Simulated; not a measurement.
# Zr2CCl2 MXene bilayer (AA) in a perpendicular field, part 3 of 4

What dipole does a perpendicular field induce in the Zr2CCl2 MXene bilayer (AA)? A positive field points along +c.

Plane-wave DFT, PBEsol-D3(BJ), built-in PAW (the session's first sound run).

So far. Step 7 (Single point, field -0.2 V/Å): The dipole is -0.173 e·Å. Step 8 (Atoms held, field 0.35 V/Å): The dipole is 0.303 e·Å.

## 9. Response, atoms held

This step: plane-wave DFT, PBEsol-D3(BJ), built-in PAW; response to a field along the normal, atoms held.

The dipoles give the slope, and the difference of two potentials shows where the field is screened.

This step gave:

```
equivalent conductor thickness p/(ε₀AE) : 15.91 Å
distance between the outer atoms        : 14.66 Å
```

The dipole of the cell by applied field:

| applied field (V/Å) | dipole of the cell (e·Å) |
| --- | --- |
| -0.200 | -0.173 |
| -0.100 | -0.0865 |
| 0.000 | -4.9e-7 |
| 0.100 | 0.0865 |
| 0.200 | 0.173 |
| 0.350 | 0.303 |

Local field over the applied field, running mean. From the potentials at -0.1 and 0.1 V/Å; running mean over 2.5 Å. The local field over applied field by z:

z (Å), local field over applied field and a bar from the least value:
```
      4.5      1.000 ##############################
      5.0      0.999 ##############################
      5.5      0.995 ##############################
      6.0      0.984 ##############################
      6.5      0.952 #############################
      7.0      0.870 ##########################
      7.5      0.730 ######################
      8.0      0.559 #################
      8.5      0.392 ############
      9.0      0.258 ########
      9.5      0.169 #####
     10.0      0.118 ####
     10.5      0.095 ###
     11.0      0.074 ##
     11.5      0.039 #
     12.0      0.012 
     12.5      0.004 
     13.0      0.001 
     13.5      0.001 
     14.0      0.001 
     14.5      0.000 
     15.0     -0.002 
     15.5     -0.002 
     16.0     -0.002 
     16.5     -0.002 
     17.0     -0.002 
     17.5     -0.002 
     18.0     -0.001 
     18.5      0.001 
     19.0      0.001 
     19.5      0.001 
     20.0      0.003 
     20.5      0.008 
     21.0      0.028 #
     21.5      0.064 ##
     22.0      0.089 ###
     22.5      0.109 ###
     23.0      0.149 #####
     23.5      0.226 #######
     24.0      0.346 ##########
     24.5      0.505 ###############
     25.0      0.679 ####################
     25.5      0.832 #########################
     26.0      0.933 ############################
     26.5      0.978 #############################
     27.0      0.993 ##############################
     27.5      0.998 ##############################
     28.0      0.999 ##############################
```

Electrons, planar mean, per unit field. Table of induced electron density by z:

z (Å), induced electron density (e/Å³ per V/Å) and a bar from the least value:
```
      4.5    0.00000 ###############
      5.0    0.00001 ###############
      5.5    0.00002 ###############
      6.0    0.00006 ################
      6.5    0.00021 ################
      7.0    0.00065 ##################
      7.5    0.00183 #######################
      8.0    0.00355 ##############################
      8.5    0.00274 ###########################
      9.0    0.00098 ###################
      9.5   -0.00048 #############
     10.0   -0.00062 #############
     10.5    0.00117 ####################
     11.0    0.00073 ##################
     11.5    0.00011 ################
     12.0    0.00016 ################
     12.5   -0.00007 ###############
     13.0   -0.00013 ###############
     13.5    0.00011 ################
     14.0    0.00006 ################
     14.5   -0.00003 ###############
     15.0    0.00001 ###############
     15.5    0.00000 ###############
     16.0    0.00000 ###############
     16.5    0.00000 ###############
     17.0    0.00000 ###############
     17.5   -0.00002 ###############
     18.0    0.00003 ################
     18.5   -0.00002 ###############
     19.0   -0.00013 ###############
     19.5    0.00007 ################
     20.0    0.00010 ################
     20.5   -0.00009 ###############
     21.0   -0.00013 ###############
     21.5   -0.00032 ##############
     22.0   -0.00140 ##########
     22.5    0.00001 ###############
     23.0    0.00090 ###################
     23.5   -0.00050 #############
     24.0   -0.00208 #######
     24.5   -0.00374 
     25.0   -0.00238 ######
     25.5   -0.00092 ############
     26.0   -0.00030 ##############
     26.5   -0.00009 ###############
     27.0   -0.00003 ###############
     27.5   -0.00001 ###############
     28.0    0.00000 ###############
```

By hand: between -0.1 and 0.1 V/Å the dipole changes by 0.1730 e·Å, a slope of 0.8652 e·Å²/V. A perfect conductor of thickness t has p = ε₀AEt, so t = 180.95 × 0.8652 / 9.840 = 15.91 Å (e/ε₀ = 180.95 V·Å, A in Å²).

The induced dipole is that of a conductor 15.91 Å thick.

## 10. Relaxing in the field, field 0.1 V/Å

This step: plane-wave DFT, PBEsol-D3(BJ), built-in PAW.

Now the atoms may follow the field. A weak field makes forces of meV/Å to tens of meV/Å, so the force tolerance is set well below the usual one.

input.yaml reads:

```yaml
crystal:
  lattice:
    - [3.3708426283, 0.0, 0.0]
    - [-1.6854213142, 2.9192353483, 0.0]
    - [0.0, 0.0, 32.6550934201]
  atoms:
    - { symbol: Cl, position: [0.3333333333, 0.6666666667, 0.2756078473] }
    - { symbol: Zr, position: [0.6666666667, 0.3333333333, 0.3298613268] }
    - { symbol: C, position: [0.0, 0.0, 0.3664370071] }
    - { symbol: Zr, position: [0.3333333333, 0.6666666667, 0.4030420169] }
    - { symbol: Cl, position: [0.6666666667, 0.3333333333, 0.456939888] }
    - { symbol: Cl, position: [0.3333333333, 0.6666666667, 0.543060112] }
    - { symbol: Zr, position: [0.6666666667, 0.3333333333, 0.5969579831] }
    - { symbol: C, position: [0.0, 0.0, 0.6335629929] }
    - { symbol: Zr, position: [0.3333333333, 0.6666666667, 0.6701386732] }
    - { symbol: Cl, position: [0.6666666667, 0.3333333333, 0.7243921527] }
kpoints:
  mp_grid: { grid: [12, 12, 1] }
hamiltonian:
  xc: pbesol
  dispersion: d3bj
scf:
  occupations: { method: fermi_dirac, width: 0.02585 }
  convergence: { dr2_threshold: 1.0e-10 }
efield:
  axis: 3
  dipole_correction: true
  ramp_position: 0.97
  ramp_width: 0.06
  amplitude: 0.1
relax:
  f_tol: 0.001
  max_steps: 60
output:
  write_potential: true
  write_density: true
  volumetric_format: npy
```

Run with:

```bash
dft run input.yaml --threads 4 --pin off --max-ram 12288MiB --backend cpu --events-out ev --progress --plain --runs-dir out
```

Numbers of over 12 decimals in the logs are rounded to 6 here.

The log of the run:

```text
[...]
Crystal: 10 atoms, lattice volume = 321.335 Å³
Basis set: ecut = 420 eV, 6325 PW (Γ), exchange–correlation on 48×48×450 points (8 copies of the dense FFT grid, shifted against one another)
Bands: 52, of which v1, the nominal top of the filled ones, is band 42 counted from 1 (41 counted from 0)
Symmetry: 6 space group operations
k-points: 19 of 144 (time reversal used)
[...]
SCF iter   1: F=—  HF=-21278.836114 eV  |F-HF|=—  |Δ(HF+E_count)|=         —  Δρ=6.68e-2  dr2=4.32e1  ethr=3.10e-3  p=0.090 e·Å  D=5.07e-2 V/Å  ΔV_dip=-1.66 eV  dr2_dipole=1.31e-3  V_vac-E_F(+/−)=8.25/6.90 eV  ⟨swp⟩=8.8  Hψ=4585  notcnv=0
[...]
SCF iter  17: F=-21269.804854 eV  HF=-21269.804854 eV  |F-HF|=1.89e-10  |Δ(HF+E_count)|=   2.51e-9  Δρ=8.98e-8  dr2=2.86e-11  ethr=1.00e-12  p=0.086 e·Å  D=4.86e-2 V/Å  ΔV_dip=-1.59 eV  dr2_dipole=2.25e-14  V_vac-E_F(+/−)=4.94/3.52 eV  ⟨swp⟩=7.8  Hψ=5461  notcnv=0
SCF 1 converged in 17 iterations: F = -21269.804854 eV  dr2 = 2.86e-11
[...]
relax step   1: F+E_penalty+E_count = -21269.80485429 eV  Δ(F+E_penalty+E_count) = +0.000e0 eV  max|allowed force component| = 4.046e-2 eV/Å  Δτ_max = 0.0000 Å  (17 SCF iters, accepted)
[...]
SCF iter   9: F=-21269.804810 eV  HF=-21269.804810 eV  |F-HF|=4.73e-11  |Δ(HF+E_count)|=  5.38e-10  Δρ=9.63e-8  dr2=4.19e-11  ethr=1.00e-12  p=0.088 e·Å  D=4.94e-2 V/Å  ΔV_dip=-1.61 eV  dr2_dipole=1.11e-14  V_vac-E_F(+/−)=4.93/3.54 eV  ⟨swp⟩=7.5  Hψ=5417  notcnv=0
SCF 2 converged in 9 iterations: F = -21269.804810 eV  dr2 = 4.19e-11
relax step   2: F+E_penalty+E_count = -21269.80480961 eV  Δ(F+E_penalty+E_count) = +4.468e-5 eV  max|allowed force component| = 5.452e-2 eV/Å  Δτ_max = 0.0042 Å  (9 SCF iters, rejected (line search))
SCF iter   1: F=—  HF=-21269.805301 eV  |F-HF|=—  |Δ(HF+E_count)|=         —  Δρ=1.79e-4  dr2=4.81e-4  ethr=6.10e-6  p=0.088 e·Å  D=4.94e-2 V/Å  ΔV_dip=-1.61 eV  dr2_dipole=7.43e-5  V_vac-E_F(+/−)=4.93/3.53 eV  ⟨swp⟩=2.7  Hψ=1862  notcnv=0  defer=50
[...]
SCF iter   8: F=-21269.804910 eV  HF=-21269.804910 eV  |F-HF|=2.44e-10  |Δ(HF+E_count)|=   1.28e-9  Δρ=1.22e-7  dr2=4.52e-11  ethr=1.00e-12  p=0.087 e·Å  D=4.91e-2 V/Å  ΔV_dip=-1.60 eV  dr2_dipole=2.32e-12  V_vac-E_F(+/−)=4.93/3.53 eV  ⟨swp⟩=8.3  Hψ=5787  notcnv=0
SCF 3 converged in 8 iterations: F = -21269.804910 eV  dr2 = 4.52e-11
relax step   3: F+E_penalty+E_count = -21269.80490992 eV  Δ(F+E_penalty+E_count) = -5.563e-5 eV  max|allowed force component| = 2.631e-3 eV/Å  Δτ_max = 0.0019 Å  (8 SCF iters, accepted)
[...]
relax step   4: F+E_penalty+E_count = -21269.80490954 eV  Δ(F+E_penalty+E_count) = +3.860e-7 eV  max|allowed force component| = 1.994e-3 eV/Å  Δτ_max = 0.0018 Å  (8 SCF iters, rejected (line search))
[...]
relax step   5: F+E_penalty+E_count = -21269.80491104 eV  Δ(F+E_penalty+E_count) = -1.114e-6 eV  max|allowed force component| = 1.449e-3 eV/Å  Δτ_max = 0.0008 Å  (7 SCF iters, accepted)
SCF iter   1: F=—  HF=-21269.804925 eV  |F-HF|=—  |Δ(HF+E_count)|=         —  Δρ=2.94e-6  dr2=8.62e-8  ethr=8.94e-10  p=0.087 e·Å  D=4.91e-2 V/Å  ΔV_dip=-1.60 eV  dr2_dipole=5.49e-9  V_vac-E_F(+/−)=4.93/3.53 eV  ⟨swp⟩=3.1  Hψ=2685  notcnv=0  defer=51
[...]
SCF iter   5: F=-21269.804911 eV  HF=-21269.804911 eV  |F-HF|=7.28e-11  |Δ(HF+E_count)|=  4.37e-11  Δρ=3.84e-8  dr2=8.42e-12  ethr=1.00e-12  p=0.087 e·Å  D=4.91e-2 V/Å  ΔV_dip=-1.60 eV  dr2_dipole=2.59e-13  V_vac-E_F(+/−)=4.93/3.53 eV  ⟨swp⟩=7.1  Hψ=5014  notcnv=0
SCF 6 converged in 5 iterations: F = -21269.804911 eV  dr2 = 8.42e-12
relax step   6: F+E_penalty+E_count = -21269.80491114 eV  Δ(F+E_penalty+E_count) = -1.050e-7 eV  max|allowed force component| = 8.356e-4 eV/Å  Δτ_max = 0.0001 Å  (5 SCF iters, accepted)
[...]
the band table was solved once a step of the walk had ended and its energy, with any forces and stress, was formed, with the checks that follow a solve (5662 applications of the Hamiltonian). They found nothing against the state; the energy, forces and stress were not computed again (output.eigenvalues in the input reference)
[...]
SCF converged after 5 iterations
Free energy (F): -21269.804911 eV
[...]
Internal energy: -21269.800216 eV  (E = F + TS)
E sigma→0 (E₀):  -21269.802563 eV
Entropy (-TS):   -0.004695 eV (-0.470 meV/atom)
Fermi energy:    4.359624 eV
Dipole field:    D = 0.049066 V/Å  (p = 0.087133 e·Å, saw-weighted, corrected)
Work function:   not extracted (applied field tilts the vacuum); planar V_es + V_field profile in the machine report
[...]
--- Forces (eV/Å), atoms counted from 1 ---
  atom   1  Cl     0.00000000     0.00000000     0.00003071
  atom   2  Zr    -0.00000000    -0.00000000     0.00035974
  atom   3  C      0.00000000     0.00000000    -0.00078673
  atom   4  Zr     0.00000000     0.00000000     0.00041727
  atom   5  Cl    -0.00000000    -0.00000000     0.00005988
  atom   6  Cl     0.00000000     0.00000000    -0.00010066
  atom   7  Zr    -0.00000000    -0.00000000     0.00044087
  atom   8  C     -0.00000000    -0.00000000    -0.00083554
  atom   9  Zr     0.00000000     0.00000000     0.00040261
  atom  10  Cl    -0.00000000    -0.00000000     0.00001239
  max |Σ_I F_I| component: 5.46e-7 eV/Å
--- Band table (eV; the first three rows and the last of 19) ---
  k-point 0: bands = [... 38 lower, 1.7443, 1.7443, 4.4064, 4.4064, 4.4162, 4.4162, 4.7915, 4.8153, ... 6 higher]
  k-point 1: bands = [... 38 lower, 1.6196, 1.6618, 4.1880, 4.2015, 4.5648, 4.5771, 4.8628, 4.9076, ... 6 higher]
  k-point 2: bands = [... 38 lower, 1.4826, 1.5204, 3.6335, 3.6660, 4.9910, 5.0069, 5.0670, 5.1586, ... 6 higher]
  k-point 18: bands = [... 38 lower, 1.3512, 1.3589, 4.8574, 5.0040, 5.4086, 5.4175, 5.4310, 5.4330, ... 6 higher]
--- Relaxed structure (6 steps of the walk, 4 accepted, 0 SCFs on fresh bases) ---
  F+E_penalty+E_count = -21269.80491114 eV   max|allowed force component| = 8.356e-4 eV/Å
  atoms:
    - { symbol: Cl, position: [0.333333, 0.666667, 0.275524] }
    - { symbol: Zr, position: [0.666667, 0.333333, 0.329860] }
    - { symbol: C, position: [0, 0, 0.366405] }
    - { symbol: Zr, position: [0.333333, 0.666667, 0.402995] }
    - { symbol: Cl, position: [0.666667, 0.333333, 0.456907] }
    - { symbol: Cl, position: [0.333333, 0.666667, 0.543091] }
    - { symbol: Zr, position: [0.666667, 0.333333, 0.597019] }
    - { symbol: C, position: [0, 0, 0.633608] }
    - { symbol: Zr, position: [0.333333, 0.666667, 0.670187] }
    - { symbol: Cl, position: [0.666667, 0.333333, 0.724403] }
```

Elapsed: 36 s, on 4 threads of Intel Xeon Platinum 8375C at 2.90GHz (Ice Lake), shared host; peak memory 0.9 GiB; 2.3 min of CPU time.

Hardly anything moved in the relaxation; the energy changed by under 0.2 meV an atom.

Numbers from this step:

| Item | Value |
| --- | --- |
| energy at zero smearing | -21269.8026 eV |
| dipole along the normal | 0.08713 e·Å |

The relaxation took 6 steps and lowered the energy by 5.7e-5 eV; the largest force on the free atoms ends at 8.4e-4 eV/Å.

The dipole is 0.0871 e·Å.

## 11. Field on, atoms free, field -0.1 V/Å

The opposite sign, again from the field-free geometry; the difference of the two cancels what relaxes without a field.

input.yaml: that of step 10 with these lines changed.

```diff
@@ -29,3 +29,3 @@
   ramp_width: 0.06
-  amplitude: 0.1
+  amplitude: -0.1
 relax:
```

The log of the run:

```text
[...]
Crystal: 10 atoms, lattice volume = 321.335 Å³
Basis set: ecut = 420 eV, 6325 PW (Γ), exchange–correlation on 48×48×450 points (8 copies of the dense FFT grid, shifted against one another)
Bands: 52, of which v1, the nominal top of the filled ones, is band 42 counted from 1 (41 counted from 0)
Symmetry: 6 space group operations
k-points: 19 of 144 (time reversal used)
[...]
- { symbol: C, position: [0, 0, 0.366392] }
    - { symbol: Zr, position: [0.333333, 0.666667, 0.402981] }
    - { symbol: Cl, position: [0.666667, 0.333333, 0.456909] }
    - { symbol: Cl, position: [0.333333, 0.666667, 0.543093] }
    - { symbol: Zr, position: [0.666667, 0.333333, 0.597005] }
    - { symbol: C, position: [0, 0, 0.633595] }
    - { symbol: Zr, position: [0.333333, 0.666667, 0.670140] }
    - { symbol: Cl, position: [0.666667, 0.333333, 0.724476] }
[key lines of the parts left out:]
SCF converged after 5 iterations
Free energy (F): -21269.804911 eV
Fermi energy:    4.359624 eV
Dipole field:    D = -0.049066 V/Å  (p = -0.087133 e·Å, saw-weighted, corrected)
```

The job ended after 37 s (4 threads; peak memory 0.9 GiB; 2.4 min of CPU time).

No atom moved by 0.005 Å in the relaxation.

This step gave:

* dipole along the normal: -0.08713 e·Å

The relaxation took 6 steps and lowered the energy by 5.7e-5 eV; the largest force on the free atoms ends at 8.4e-4 eV/Å.

The dipole is -0.0871 e·Å.

## 12. Response, atoms relaxed

This step: plane-wave DFT, PBEsol-D3(BJ), built-in PAW; response to a field along the normal, atoms relaxed.

The same analysis on the two relaxed runs holds the ionic part too; their mesh is coarser, so small differences from the held value can come from that.

This step gave:

* equivalent conductor thickness p/(ε₀AE): 16.02 Å

Dipole of the cell against applied field:

| applied field (V/Å) | dipole of the cell (e·Å) |
| --- | --- |
| -0.1000 | -0.0871 |
| 0.1000 | 0.0871 |

Local field over the applied field, running mean. From the potentials at -0.1 and 0.1 V/Å; running mean over 2.5 Å. The local field over applied field by z:

| z (Å) | local field over applied field |
| --- | --- |
| 4.5 | 1.000 |
| 5.0 | 0.999 |
| 5.5 | 0.995 |
| 6.0 | 0.983 |
| 6.5 | 0.941 |
| 7.0 | 0.812 |
| 7.5 | 0.690 |
| 8.0 | 0.612 |
| 8.5 | 0.470 |
| 9.0 | 0.318 |
| 9.5 | 0.204 |
| 10.0 | 0.0717 |
| 10.5 | -0.00936 |
| 11.0 | -0.0390 |
| 11.5 | -0.0256 |
| 12.0 | 0.00178 |
| 12.5 | 0.0434 |
| 13.0 | 0.0161 |
| 13.5 | 0.00501 |
| 14.0 | -0.0105 |
| 14.5 | 0.00723 |
| 15.0 | 0.0221 |
| 15.5 | 0.0157 |
| 16.0 | 0.0115 |
| 16.5 | 0.0111 |
| 17.0 | 0.0141 |
| 17.5 | 0.0210 |
| 18.0 | 0.0141 |
| 18.5 | -0.00746 |
| 19.0 | -0.00113 |
| 19.5 | 0.0103 |
| 20.0 | 0.0409 |
| 20.5 | 0.0180 |
| 21.0 | -0.0228 |
| 21.5 | -0.0279 |
| 22.0 | -0.0294 |
| 22.5 | 0.0377 |
| 23.0 | 0.170 |
| 23.5 | 0.277 |
| 24.0 | 0.413 |
| 24.5 | 0.580 |
| 25.0 | 0.667 |
| 25.5 | 0.761 |
| 26.0 | 0.915 |
| 26.5 | 0.975 |
| 27.0 | 0.993 |
| 27.5 | 0.998 |
| 28.0 | 0.999 |

The induced electron density oscillates, so the rows of the table below give means over windows of 1 Å about each position, cut where the curve ends. Its maxima inside the range that stand out by 2 % of the span (Å: e/Å³ per V/Å): 8.4: 0.0107, 11.3: 0.00826, 13.6: 0.00313, 17.1: 2.6e-4, 20.0: 0.00172, 22.5: 0.0118. Its minima: 10.2: -0.0118, 12.6: -0.00172, 15.5: -2.6e-4, 19.0: -0.00313, 21.3: -0.00826, 24.2: -0.0107.

Electrons, planar mean, per unit field. Induced electron density against z; means over each step:

z (Å), induced electron density (e/Å³ per V/Å) and a bar from the least value:
```
        5     0.0000 ################
        6     0.0001 #################
        7     0.0010 ##################
        8     0.0071 ############################
        9     0.0008 ##################
       10    -0.0100 
       11     0.0035 ######################
       12     0.0016 ###################
       13    -0.0003 ################
       14     0.0018 ###################
       15     0.0000 ################
       16    -0.0001 ################
       17     0.0002 #################
       18    -0.0003 ################
       19    -0.0020 #############
       20     0.0007 ##################
       21    -0.0041 ##########
       22     0.0022 ####################
       23     0.0083 ##############################
       24    -0.0057 #######
       25    -0.0042 ##########
       26    -0.0004 ################
       27     0.0000 ################
       28     0.0000 ################
```

The induced dipole is that of a conductor 16.02 Å thick.

(Part 3 of 4 ends here.)

[Logs are printed without paths, hosts, clocks, repeated set-up lines and the standing remarks that a program may print on its own settings, such as how far it seeks lower states.]

[Hosts, paths, dates, database ids (printed as entryN), source tags and the programs' standing remarks are cut or masked in the printed files.]

[Maps of the electrostatic potential energy from the program leave out the sawtooth potential of an applied field or a dipole correction, so their vacuum need not be flat; planar profiles and work functions include it.]
